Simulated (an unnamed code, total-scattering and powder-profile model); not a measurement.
## Cell from a noisy scan: V5Ge

Simulated profile: kinematic lines, pseudo-Voigt shape with a Gaussian part from the instrument and a Lorentzian part 0.9λ/(D cos θ) + 4ε tan θ from the sample; no absorption or asymmetry.

Set-up: Co Kα1+Kα2 X-rays, λ = 1.789 Å (Kα1); 5° to 80° in steps of 0.013°; instrument width H² = U tan²θ + V tan θ + W with U = 0.00918, V = -0.00481, W = 0.0054 deg²; strongest peak 3000 counts, Poisson noise, background 5 % of it at low angle. The phase is pure V5Ge. A made-up structure: cell and coordinates come from a PBE relaxation of a made-up starting structure. Peaks picked from the smoothed scan:

```csv
2θ (°),height,FWHM (°)
26.309,31.5,0.163
29.967,4.3,0.165
41.724,14.7,0.218
43.963,34.4,0.212
48.985,56.1,0.225
50.243,25.9,0.200
50.979,100.0,0.239
51.944,24.4,0.219
54.114,50.9,0.247
62.238,9.2,0.297
65.424,2.0,0.176
70.345,3.1,0.273
74.577,5.0,0.307
79.290,3.2,0.359
```

Picked widths are read at half the prominence, so those of peaks with close neighbours or at the end of the range are artefacts. Each line has a Kα2 partner, which isn't picked apart here.

**Task.** Index the well-separated peaks and refine the cell.

On hexagonal axes (1/d² = 4(h² + hk + k²)/(3a²) + l²/c²) the peaks free of neighbours at other d are 26.309° = 101, 29.967° = 012, 41.724° = 104, 43.963° = 110, 48.985° = 015, 50.243° = 006, 50.979° = 113, 51.944° = 021, 54.114° = 202, 62.238° = 024, 70.345° = 211, 74.577° = 018. Least squares on the picked positions gives a = 4.7790 Å, c = 12.6421 Å, r.m.s. 0.0130° in 2θ. The other picked peaks are weak, overlap or lie at the end of the range, and are left out of the fit. Where Kα1 and Kα2 aren't resolved the maximum lies above the Kα1 position, which biases the cell low.

The simulation used a = 4.7801 Å, c = 12.6423 Å in R-3m, with crystallites of 100 nm and microstrain 0.0002; 17 lines above 0.2 % of the strongest lie in the range and 14 maxima were picked. The fitted edges miss the true ones by up to 0.0011 Å.

All indices obey -h+k+l=3n, so the lattice is rhombohedrally centred (R). The space group sets no further condition on zones or rows. Absences alone leave R3, R-3, R32, R3m and R-3m; intensities must choose among them.

Cost of the run (unnamed code, cell relaxation, PBE, spin-polarised, V5Ge, 6 atoms, k-mesh 7×7×7, cutoff 420 eV): 3.5 min of wall time on 4 threads of Arm Neoverse V1, shared host.

[Logs are printed without paths, hosts, clocks, repeated set-up lines and the standing remarks that a program may print on its own settings, such as how far it seeks lower states.]

[A formula made up here can match a known compound.]
